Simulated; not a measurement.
## VSi2P4 monolayer in a perpendicular field

Aim: how the VSi2P4 monolayer screens a field along its normal, and what the field does to its bands. A positive field points along +c.

Main program and level: unnamed code; plane-wave DFT, RPBE+U-D3(BJ), built-in PAW.

### Step 1. Starting point

The cell holds 7 atoms: 4 P, 2 Si and 1 V. Its edges and angles: a = 3.480 Å, b = 3.480 Å, c = 26.232 Å, α = 90.0°, β = 90.0°, γ = 120.0°. Vacuum lies along c.

### Step 2. Relaxation

The starting cell is a guess, so the in-plane lattice and the atoms are relaxed first, with the slab cut off from its images along the normal. The program lengthens the vector along the normal by itself, so c and the volume that it reports differ from the typed ones.

Input file input.yaml:

```yaml
crystal:
  lattice:
    - [3.48, 0.0, 0.0]
    - [-1.74, 3.0137684052, 0.0]
    - [0.0, 0.0, 26.2317629169]
  atoms:
    - { symbol: P, position: [0.0, 0.0, 0.3430955071] }
    - { symbol: Si, position: [0.3333333333, 0.6666666667, 0.3676625841] }
    - { symbol: P, position: [0.3333333333, 0.6666666667, 0.4480994196] }
    - { symbol: V, position: [0.0, 0.0, 0.5], spin: 1.0 }
    - { symbol: P, position: [0.3333333333, 0.6666666667, 0.5519005804] }
    - { symbol: Si, position: [0.3333333333, 0.6666666667, 0.6323374159] }
    - { symbol: P, position: [0.0, 0.0, 0.6569044929] }
  periodic: [true, true, false]
magnetization:
  spin_polarized: true
kpoints:
  mp_grid: { grid: [12, 12, 1] }
hamiltonian:
  xc: rpbe
  dispersion: d3bj
  hubbard: { sites: [{ species: V, l: d, u_eff: 3.0 }] }
scf:
  occupations: { method: fermi_dirac, width: 0.05 }
  convergence: { dr2_threshold: 1.0e-09 }
relax:
  f_tol: 0.004
  max_steps: 90
  cell: {}
output:
  write_potential: true
  write_density: true
  volumetric_format: npy
```

Launch:

```bash
$ dft run input.yaml --threads 4 --pin off --max-ram 6144MiB --backend cpu --events-out ev --progress --plain --runs-dir out
```

Numbers of over 12 decimals in the logs are rounded to 6 here.

The log of the run:

```text
Warning: crystal.periodic: the lattice vector that does not repeat stood 0.000° off the slab's normal, 26.232 Å along it as the deck builds it. The run solves the slab on a vector along the normal, 40.264 Å long, with every atom where it was (on the deck's vector they left 18.00 Å outside them, and the widest stretch free of ions among them is 2.11 Å). A fractional position that the run reports is one of the run's ce [...]
Warning: relax.cell: scf.convergence.dr2_threshold = 1e-9 eV is looser than the 2.1059143823e-10 eV advised for a relaxation that steers and ends on the stress (1e-10 eV for each atom of the cell: 7, times the square of relax.cell.stress_2d_tol = 0.05 N/m over 18.2 Å (the atoms' height at the walk's start and 5 Å past either face), 2.742e-2 GPa, over a crystal's default 0.05). What an SCF threshold leaves in a stress goes as its square root, and in the free energy as the threshold itself, and one threshold admits the most on a small cell: [figures from the program's tests cut] Set scf.convergence.dr2_threshold to 2.1059143823e-10 eV or tighter. [rest of the remark cut]
crystal.periodic: the lattice vector that does not repeat stood 0.000° off the slab's normal, 26.232 Å along it as the deck builds it. The run solves the slab on a vector along the normal, 40.264 Å long, with every atom where it was (on the deck's vector they left 18.00 Å outside them, and the widest stretch free of ions among them is 2.11 Å). A fractional position that the run reports is one of the run's cell, which [...]
P: projections on atomic orbitals take those of the free atom [Ne] 3s2 3p3, of charge +0.00 (hamiltonian.pseudopotentials.projection_atoms); the dataset's partial waves leave at most 1.0e-7 of an orbital's norm unspanned inside its sphere
Si: projections on atomic orbitals take those of the free atom [Ne] 3s2 3p2, of charge +0.00 (hamiltonian.pseudopotentials.projection_atoms); the dataset's partial waves leave at most 6.1e-8 of an orbital's norm unspanned inside its sphere
V: projections on atomic orbitals take those of the free atom [Ne] 3s2 3p6 3d3 4s2, of charge +0.00 (hamiltonian.pseudopotentials.projection_atoms); the dataset's partial waves leave at most 5.8e-7 of an orbital's norm unspanned inside its sphere
Engine: dft, aarch64-unknown-linux-gnu
Pseudopotentials: kind: paw
Pseudopotential: P, paw, valence charge 5, recommended cutoff 420 eV (normal), P.paw
Pseudopotential: Si, paw, valence charge 4, recommended cutoff 420 eV (normal), Si.paw
Pseudopotential: V, paw, valence charge 13, recommended cutoff 420 eV (normal), V.paw
Functional definition: RPBE
  parameter kappa = 0.804
  parameter beta = 0.066725
  exchange = rpbe_x(kappa = kappa, mu = beta*pi^2/3)
  correlation = pbe_c(beta = beta)
Crystal: 7 atoms, lattice volume = 422.280 Å³
Basis set: ecut = 420 eV, 8205 PW (Γ), exchange–correlation on 48×48×540 points (8 copies of the dense FFT grid, shifted against one another)
Bands: 28, of which v1, the nominal top of the filled ones, is band 21 counted from 1 (20 counted from 0)
Symmetry: 12 space group operations
Space group: P-6m2 (ITA 187), of the structure as read, at distance tolerance 7.5e-5 Å
Magnetic group: BNS 187.209 (UNI 1439), of the structure as read, at distance tolerance 7.5e-5 Å
k-points: 19 of 144 (time reversal used)
Non-local potential: P, projectors of the file, l = 0: 2, l = 1: 2, l = 2: 2
Non-local potential: Si, projectors of the file, l = 0: 2, l = 1: 2, l = 2: 2
Non-local potential: V, projectors of the file, l = 0: 3, l = 1: 2, l = 2: 3, l = 3: 1
PAW form: soft (Blöchl's): semilocal exchange-correlation on the pseudo side does not see the compensation charge
PAW frozen core: P, regenerated for the run's functional, and the local potential with it (the file was generated under x = pbe(κ = 0.804, μ = 0.219515), c = pbe(β = 0.066725))
PAW frozen core: Si, regenerated for the run's functional, and the local potential with it (the file was generated under x = pbe(κ = 0.804, μ = 0.219515), c = pbe(β = 0.066725))
PAW frozen core: V, regenerated for the run's functional, and the local potential with it (the file was generated under x = pbe(κ = 0.804, μ = 0.219515), c = pbe(β = 0.066725))
PAW one-centre angular grid: P, 110 points (default); XC on 64 Gauss nodes
PAW one-centre angular grid: Si, 110 points (default); XC on 64 Gauss nodes
PAW one-centre angular grid: V, 590 points (default); XC on 64 Gauss nodes
Initial density: superposition of atomic densities (neutral atoms: chi_scale 0, normalization atom)
Starting moments: Σ|m| = 1 μB on 1 of 7 sites
Initial wavefunctions: pseudopotential atomic-orbital guess
Functional: x = rpbe, c = pbe(β = 0.066725)
SCF iter   1: F=—  HF=-7239.033361 eV  |F-HF|=—  |Δ(HF+E_count)|=         —  Δρ=1.76e-2 (↑1.58e-2 ↓1.76e-2)  dr2=5.94e0  dr2_m=3.04e-2  M=0.983 μB ∫|m|=1.363 μB  β_m=1.00  ethr=3.10e-3  ⟨swp⟩=15.5  Hψ=9848  notcnv=0
preconditioner: auto → Resta (q_TF=auto, 1.850 Å⁻¹)  ε∞=2.6  [insulator: Δε(μ)=0.162 eV  Ē_g=8.193 eV  σ=0.050 eV  W_gap=0.67  n_scr=22 (ndim 8)  ℏωp=10.4 eV  f_vac=0.686  D(μ)=0.30/eV (n_scr^D=4)  ε∞_Penn≈2.6  vacuum switching on, ρ_ref=4.9e-3 e/Å³]
spin=Collinear: Resta preconditioning applied to the charge; magnetization (m = ρ↑ − ρ↓) channel mixes plain (no charge-response kernel on spin).
SCF iter   2: F=—  HF=-7238.298122 eV  |F-HF|=—  |Δ(HF+E_count)|=   7.35e-1  Δρ=1.22e-2 (↑1.22e-2 ↓1.01e-2)  dr2=2.52e0  dr2_m=4.30e-2  M=1.007 μB ∫|m|=1.669 μB  β_m=1.00  ethr=3.10e-3  ⟨swp⟩=4.0  Hψ=2708  notcnv=0  defer=48
SCF iter   3: F=—  HF=-7238.175608 eV  |F-HF|=—  |Δ(HF+E_count)|=   1.23e-1  Δρ=8.78e-3 (↑8.78e-3 ↓7.74e-3)  dr2=1.17e0  dr2_m=4.76e-3  M=0.991 μB ∫|m|=1.640 μB  β_m=0.30  ethr=3.10e-3  ⟨swp⟩=4.2  Hψ=2138  notcnv=0  defer=47
SCF iter   4: F=—  HF=-7238.036074 eV  |F-HF|=—  |Δ(HF+E_count)|=   1.40e-1  Δρ=3.70e-3 (↑3.70e-3 ↓3.39e-3)  dr2=1.81e-1  dr2_m=2.34e-3  M=1.005 μB ∫|m|=1.744 μB  β_m=1.00  ethr=2.84e-3  ⟨swp⟩=2.6  Hψ=1929  notcnv=0  defer=47
SCF iter   5: F=—  HF=-7238.079297 eV  |F-HF|=—  |Δ(HF+E_count)|=   4.32e-2  Δρ=1.60e-3 (↑1.60e-3 ↓1.18e-3)  dr2=3.27e-2  dr2_m=8.13e-4  M=1.010 μB ∫|m|=1.796 μB  β_m=1.00  ethr=4.41e-4  ⟨swp⟩=3.1  Hψ=2324  notcnv=0  defer=48
SCF iter   6: F=—  HF=-7238.096928 eV  |F-HF|=—  |Δ(HF+E_count)|=   1.76e-2  Δρ=1.05e-3 (↑1.05e-3 ↓7.26e-4)  dr2=1.22e-2  dr2_m=4.09e-4  M=1.010 μB ∫|m|=1.802 μB  β_m=1.00  ethr=7.98e-5  ⟨swp⟩=2.7  Hψ=2379  notcnv=0  defer=48
[...]
SCF iter   9: F=—  HF=-7239.986877 eV  |F-HF|=—  |Δ(HF+E_count)|=   1.92e-2  Δρ=1.54e-3 (↑1.54e-3 ↓8.65e-4)  dr2=1.27e-1  dr2_m=6.01e-4  M=0.996 μB ∫|m|=1.485 μB  β_m=0.09  ethr=7.61e-6  ⟨swp⟩=3.4  Hψ=2360  notcnv=0  defer=64  recentre
[...]
SCF iter  11: F=—  HF=-7239.982533 eV  |F-HF|=—  |Δ(HF+E_count)|=   8.63e-3  Δρ=3.52e-4 (↑3.52e-4 ↓1.86e-4)  dr2=2.45e-4  dr2_m=1.98e-4  M=1.000 μB ∫|m|=1.494 μB  β_m=0.27  ethr=3.45e-6  ⟨swp⟩=2.7  Hψ=2095  notcnv=0  defer=60
SCF iter  12: F=—  HF=-7239.982731 eV  |F-HF|=—  |Δ(HF+E_count)|=   1.98e-4  Δρ=2.29e-4 (↑2.29e-4 ↓1.64e-4)  dr2=6.63e-5  dr2_m=1.02e-4  M=1.001 μB ∫|m|=1.496 μB  β_m=0.59  ethr=5.98e-7  ⟨swp⟩=2.9  Hψ=2024  notcnv=0  defer=60
SCF iter  13: F=—  HF=-7239.983136 eV  |F-HF|=—  |Δ(HF+E_count)|=   4.05e-4  Δρ=9.55e-5 (↑9.55e-5 ↓3.96e-5)  dr2=1.69e-5  dr2_m=1.21e-5  M=1.002 μB ∫|m|=1.503 μB  β_m=0.74  ethr=1.62e-7  ⟨swp⟩=2.9  Hψ=2213  notcnv=0  defer=60
SCF iter  14: F=—  HF=-7239.983233 eV  |F-HF|=—  |Δ(HF+E_count)|=   9.71e-5  Δρ=6.06e-5 (↑6.06e-5 ↓3.46e-5)  dr2=6.41e-6  dr2_m=6.43e-6  M=1.003 μB ∫|m|=1.506 μB  β_m=0.87  ethr=4.12e-8  ⟨swp⟩=3.1  Hψ=2286  notcnv=0  defer=60
SCF iter  15: F=—  HF=-7239.983281 eV  |F-HF|=—  |Δ(HF+E_count)|=   4.75e-5  Δρ=2.68e-5 (↑2.68e-5 ↓2.63e-5)  dr2=7.05e-6  dr2_m=2.08e-6  M=1.004 μB ∫|m|=1.506 μB  β_m=0.94  ethr=1.56e-8  ⟨swp⟩=3.2  Hψ=2325  notcnv=0  defer=60
SCF iter  16: F=—  HF=-7239.983288 eV  |F-HF|=—  |Δ(HF+E_count)|=   7.30e-6  Δρ=1.46e-5 (↑1.46e-5 ↓1.46e-5)  dr2=8.48e-6  dr2_m=4.06e-7  M=1.004 μB ∫|m|=1.504 μB  β_m=0.80  ethr=1.56e-8  ⟨swp⟩=3.3  Hψ=2366  notcnv=0  defer=60
SCF iter  17: F=—  HF=-7239.983287 eV  |F-HF|=—  |Δ(HF+E_count)|=   1.12e-6  Δρ=1.25e-5 (↑7.60e-6 ↓1.25e-5)  dr2=3.33e-6  dr2_m=2.32e-7  M=1.004 μB ∫|m|=1.504 μB  β_m=0.70  ethr=1.56e-8  ⟨swp⟩=3.0  Hψ=1958  notcnv=0  defer=60
SCF iter  18: F=—  HF=-7239.983287 eV  |F-HF|=—  |Δ(HF+E_count)|=   2.63e-7  Δρ=6.78e-6 (↑6.78e-6 ↓6.19e-6)  dr2=1.21e-7  dr2_m=1.31e-7  M=1.004 μB ∫|m|=1.503 μB  β_m=0.83  ethr=8.12e-9  ⟨swp⟩=2.5  Hψ=1683  notcnv=0  defer=60
SCF iter  19: F=—  HF=-7239.983287 eV  |F-HF|=—  |Δ(HF+E_count)|=   6.01e-7  Δρ=8.40e-6 (↑5.22e-6 ↓8.40e-6)  dr2=5.29e-6  dr2_m=2.35e-8  M=1.004 μB ∫|m|=1.503 μB  β_m=0.83  ethr=2.95e-10  ⟨swp⟩=3.7  Hψ=2571  notcnv=0  defer=60
SCF iter  20: F=—  HF=-7239.983287 eV  |F-HF|=—  |Δ(HF+E_count)|=   3.45e-7  Δρ=4.65e-6 (↑4.65e-6 ↓1.28e-6)  dr2=1.92e-7  dr2_m=1.78e-8  M=1.004 μB ∫|m|=1.502 μB  β_m=0.79  ethr=2.95e-10  ⟨swp⟩=3.1  Hψ=2248  notcnv=0  defer=60
SCF iter  21: F=—  HF=-7239.983287 eV  |F-HF|=—  |Δ(HF+E_count)|=   1.54e-7  Δρ=7.49e-6 (↑7.49e-6 ↓6.00e-6)  dr2=1.06e-6  dr2_m=5.14e-9  M=1.004 μB ∫|m|=1.502 μB  β_m=0.52  ethr=2.95e-10  ⟨swp⟩=2.8  Hψ=2063  notcnv=0  defer=60  recentre
SCF iter  22: F=—  HF=-7239.983287 eV  |F-HF|=—  |Δ(HF+E_count)|=   1.50e-7  Δρ=1.92e-6 (↑1.92e-6 ↓6.12e-7)  dr2=2.81e-8  dr2_m=3.82e-9  M=1.004 μB ∫|m|=1.502 μB  β_m=0.63  ethr=2.95e-10  ⟨swp⟩=2.8  Hψ=2116  notcnv=0  defer=60
SCF iter  23: F=—  HF=-7239.983287 eV  |F-HF|=—  |Δ(HF+E_count)|=   7.60e-9  Δρ=4.56e-7 (↑4.56e-7 ↓1.35e-7)  dr2=1.38e-9  dr2_m=1.75e-10  M=1.004 μB ∫|m|=1.502 μB  β_m=0.74  ethr=6.86e-11  ⟨swp⟩=2.9  Hψ=2098  notcnv=0  defer=60
SCF iter  24: F=-7239.983287 eV  HF=-7239.983287 eV  |F-HF|=1.91e-11  |Δ(HF+E_count)|=   1.50e-9  Δρ=1.67e-7 (↑1.67e-7 ↓9.41e-8)  dr2=1.87e-10  dr2_m=2.84e-11  M=1.004 μB ∫|m|=1.502 μB  ethr=2.44e-12  ⟨swp⟩=3.3  Hψ=2618  notcnv=0
SCF 1 converged in 24 iterations: F = -7239.983287 eV  dr2 = 1.87e-10
a single-point calculation of the run's input, under the relaxation's own `scf.mixing.negative_modes` where the relaxation goes by `scf.lower_state_search: light` itself or types `scf.max_iter`, was made at the relaxed geometry, from the atoms, in 24 SCF iterations in all. It converged +0.0 meV from the relaxation's final energy, with moments (0.00, 0.01, -0.08, 0.94, -0.08, 0.01, 0.00 Bohr magnetons, atom by atom), which does not count as lower, and the relaxation's result stands. No further magnetic order was relaxed to its end, and one can end lower (see `relax.adjacent_minimum`).
SCF converged after 9 iterations
Magnetization: 1.0039 μB (21.0020 up, 19.9980 down)
Absolute magnetization: 1.5027 μB (∫|ρ↑−ρ↓|, with the PAW one-centre terms)
Spin contamination: 0.0828 ħ² per cell (⟨S²⟩ above its minimum at these occupations)
Per-site moments (μB) at R_I (Å): [(-0.00192541, 0.900310), (0.00846395, 0.899117), (-0.075364, 0.899117), (0.942382, 0.962560), (-0.075364, 0.899117), (0.00846395, 0.899117), (-0.00192541, 0.900310)]
Free energy (F): -7239.983287 eV
Harris-Foulkes:  -7239.983287 eV  (|F-HF|=1.35e-10)
Internal energy: -7239.981771 eV  (E = F + TS)
E sigma→0 (E₀):  -7239.982529 eV
Entropy (-TS):   -0.001516 eV (-0.217 meV/atom)
Fermi energy:    -5.143031 eV
--- Per-component energies (eV) ---
  E_band       = -744.757761
  E_kinetic    = 717.517786
  E_local      = -112006.708721  (includes V_loc(G=0)·N_el)
  E_nonlocal   = 140.095057
  E_hartree    = 55573.771656
  E_xc         = -495.047680
  E_vxc        = -511.455854  (∫ρ·V_xc dr)
  E_hubbard    = 3.166742  (on-site DFT+U / exact-exchange correction)
  E_vhub       = 0.331269  (the Hubbard potential's part of the band-sum identity)
  E_paw        = -4439.874156  (= ΣΔE_a)
  E_vpaw       = -232.079165  (= ΣTr[D̂ρ^β])
  E_aug_tail   = 0.000301  (compensation charges beyond the density's cutoff)
  E_ewald      = 53279.110609
  E_disp       = -11.791347  (pairwise vdW)
  E_core_change = -0.222018  (= ΣΔE_core)
  E_smearing   = -0.001516  (= −TS)
  E_closure    = -0.000000  (closes the sum)
  Σ components = -7239.983287   (vs F -7239.983287, Δ=0.00e0)
--- Forces (eV/Å), atoms counted from 1 ---
  atom   1  P     -0.00000000     0.00000000    -0.00089650
  atom   2  Si     0.00000000    -0.00000000    -0.00027369
  atom   3  P      0.00000000     0.00000000     0.00291812
  atom   4  V     -0.00000000     0.00000000    -0.00000000
  atom   5  P      0.00000000     0.00000000    -0.00291812
  atom   6  Si     0.00000000    -0.00000000     0.00027369
  atom   7  P      0.00000000     0.00000000     0.00089650
  max |Σ_I F_I| component: 1.41e-15 eV/Å
--- 2D stress c σ (N/m, compression-positive) ---
       -0.007779      -0.000000      -0.000000
        0.000000      -0.007779      -0.000000
       -0.000000      -0.000000      -0.000000
  P = ½ c Tr σ = -0.0078 N/m
--- Band table (eV; the first three rows and the last of 38) ---
  k-point 0 ↑: bands = [... 17 lower, -5.3685, -5.3685, -5.3253, -5.3253, -2.1369, -2.1369, -1.9408, -1.9408, ... 3 higher]
  k-point 1 ↑: bands = [... 17 lower, -5.8394, -5.8302, -5.6185, -5.5571, -2.4805, -2.3805, -2.0058, -2.0011, ... 3 higher]
  k-point 2 ↑: bands = [... 17 lower, -6.1753, -6.1438, -6.0300, -5.9827, -3.1446, -2.9811, -2.3681, -1.7856, ... 3 higher]
  k-point 18 ↓: bands = [... 17 lower, -8.1184, -6.8021, -6.2320, -3.9279, -3.8009, -2.8599, -2.7856, -2.1584, ... 3 higher]
  the weakly bound empty levels are not read free of the cell's end (hubbard_term)
--- Relaxed structure (6 steps of the walk, 6 accepted, 1 SCFs on fresh bases) ---
  F+E_penalty+E_count = -7239.98328692 eV   max|allowed force component| = 2.918e-3 eV/Å   (the final SCF, on the basis selected at the relaxed cell)
  cell:  # Å, volume = 375.0603 Å³
    - [3.279664, 0.0, 0]
    - [-1.639832, 2.840272, 0]
    - [0, 0, 40.263526]
  atoms:
    - { symbol: P, position: [1.2019821598587634e-17, -7.681014648796187e-18, 0.210787] }
    - { symbol: Si, position: [0.333333, 0.666667, 0.237746] }
    - { symbol: P, position: [0.333333, 0.666667, 0.291881] }
    - { symbol: V, position: [1.3594567647811884e-17, -4.5315225503476844e-18, 0.325751] }
    - { symbol: P, position: [0.333333, 0.666667, 0.359621] }
    - { symbol: Si, position: [0.333333, 0.666667, 0.413756] }
    - { symbol: P, position: [1.5169313697036134e-17, -1.3820304518991845e-18, 0.440715] }
```

It took 6.9 min on 4 threads of Arm Neoverse N1, shared host; peak memory 1.1 GiB.

Relaxation path:

```
step  energy less that of the first step (eV)  largest force component (eV/Å)  volume (Å³)
   1                                   0.0000                          3.0913       422.28
   2                                  -1.2917                          1.4400       414.15
   3                                  -1.6858                          0.8296       396.26
   4                                  -1.8221                          0.3241       379.81
   5                                  -1.8322                          0.1035       375.92
   6                                  -1.8328                          0.0037       375.06
  7*                                  -1.8308                          0.0029       375.06
  7*                                  -1.8308                          0.0029       375.06
```

Relaxation steps marked * repeat the geometry before them on a plane-wave basis chosen anew for their cell, so energy and pressure can jump there.

Forces are held to the 12 operations that the run works with; a distortion that breaks them can't arise in this run.

```
cell as run  before  after  change
      a (Å)   3.480  3.280  -5.8 %
      b (Å)   3.480  3.280  -5.8 %
```

The atoms that moved most (Å, along periodic axes as changes of fractional coordinates times the final cell, across vacuum about the mean position):

```
atom     dx     dy      dz  length
  P7  0.000  0.000   0.513   0.513
  P1  0.000  0.000  -0.513   0.513
 Si2  0.000  0.000  -0.072   0.072
 Si6  0.000  0.000   0.072   0.072
```

Numbers from this step:

| Item | Value |
| --- | --- |
| energy at zero smearing | -7239.9825 eV |
| total moment | 1.004 μB |
| site moments | -0.001925, 0.008464, -0.07536, 0.9424, -0.07536, 0.008464, -0.001925 μB |

Site moment by atom:

```
atom  site moment (μB)
  P1            -0.002
 Si2             0.008
  P3            -0.075
  V4             0.942
  P5            -0.075
 Si6             0.008
  P7            -0.002
```

The lattice constant a goes from 3.480 to 3.280 Å.

(Continued in part 2 of 4.)

[Logs are printed without paths, hosts, clocks, repeated set-up lines and the standing remarks that a program may print on its own settings, such as how far it seeks lower states.]

[Hosts, paths, dates, database ids (printed as entryN), source tags and the programs' standing remarks are cut or masked in the printed files.]

[Maps of the electrostatic potential energy from the program leave out the sawtooth potential of an applied field or a dipole correction, so their vacuum need not be flat; planar profiles and work functions include it.]
